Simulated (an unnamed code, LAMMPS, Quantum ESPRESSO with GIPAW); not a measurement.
# P4Si3Ca10O26: which units give the 29Si lines?

The model is a phosphosilicate glass of 43 atoms, P4Si3Ca10O26, relaxed by DFT. Its 29Si parameters were calculated by GIPAW (PBE, shifts against TMS).

Simulated spectrum: 29Si MAS at 20 kHz, 20 T (169.3 MHz), lines broadened by 4 ppm; rigid lattice, with dipolar and J couplings left out.

δ (ppm), intensity and a bar:
```
    -67.7       0.00 
    -69.0       0.00 
    -70.3       0.00 
    -71.6       0.01 
    -72.9       0.01 
    -74.2       0.01 
    -75.6       0.01 
    -76.9       0.02 
    -78.2       0.02 #
    -79.5       0.04 #
    -80.8       0.12 ####
    -82.1       0.36 ###########
    -83.4       0.77 #######################
    -84.6       1.00 ##############################
    -84.7       1.00 ##############################
    -86.0       0.73 ######################
    -87.3       0.33 ##########
    -88.6       0.11 ###
    -89.9       0.05 #
    -91.2       0.04 #
    -92.5       0.05 ##
    -93.8       0.13 ####
    -95.1       0.32 ##########
    -96.4       0.51 ###############
    -96.8       0.52 ################
    -97.7       0.44 #############
    -99.0       0.22 #######
   -100.3       0.08 ##
   -101.7       0.03 #
   -103.0       0.01 
   -104.3       0.01 
   -105.6       0.01 
   -106.9       0.00 
   -108.2       0.00 
   -109.5       0.00 
   -110.8       0.00 
   -112.1       0.00 
   -113.3       0.00
```

Well-separated maxima, weaker and overlapping ones left out (ppm: height): -84.6: 1.00, -96.8: 0.52.

```tsv
line	δ_iso (ppm)	span on the shift scale (ppm)
1	-84.2	46.8
2	-85.0	78.4
3	-96.8	64.2
```

Q: Sort the Si atoms by their surroundings.

In the model: Q1: lines 1, 2; Q3: line 3. The classes stand apart in shift.

```tsv
atom	surroundings	further	mean bond (Å)	bridge angle (°)	δ_iso (ppm)
Si5	Q1	next 1 Si	1.647	138	-84.2
Si6	Q1	next 1 Si	1.662	142	-85.0
Si7	Q3	next 1 P, 2 Si	1.649	141	-96.8
```

The mean 29Si shift falls with the number of bridging anions, by 6 ppm per bridge from Q1 to Q3, the order on which Qn assignments rest, though with so few atoms angles weigh in as well. A cell this small, quenched at 50 K/ps, samples local units but gives no reliable shares of them. With so few bridging anions this composition lies at or beyond the edge of glass formation, so the cell is a disordered model more than a glass that can be cast. The response used a single k-point, (¼, ¼, ¼). In tests on three oxide cells of about 25 atoms that left errors of 1 to 3.5 ppm on Si and Al, under 1 ppm on B, Li and H and 5 to 12 ppm on O (r.m.s., against a shifted 2×2×2 mesh); other nuclei were not tested. Spans missed by up to 10 ppm on Si and Al and by tens of ppm on O, so none are given for anions. The reference line of 29Si has a scatter of 1.4 ppm.

Wall times in the study that this comes from, which may hold more runs than are used here (PBE, Ca10Si3P4O26, 43 atoms, k-mesh 1×1×1, cutoff 50 Ry), all on 4 MPI ranks of Arm Neoverse V1, shared host:

| program | run | wall time |
| --- | --- | --- |
| Quantum ESPRESSO's pw.x | SCF | 5.7 min |
| Quantum ESPRESSO's gipaw.x | NMR shieldings | 38 min |

Each time is that of one step. Some steps read the files of earlier runs, which need not all be listed here.

[Logs are printed without paths, hosts, clocks, repeated set-up lines and the standing remarks that a program may print on its own settings, such as how far it seeks lower states.]

[Hosts, paths, dates, database ids (printed as entryN), source tags and the programs' standing remarks are cut or masked in the printed files.]

[Where a shifted k mesh is named, it is that of the shielding runs; field gradients and relaxations by the unnamed code can have run on the unshifted mesh.]

[This study's Quantum ESPRESSO runs used a patched development version (8.0dev).]
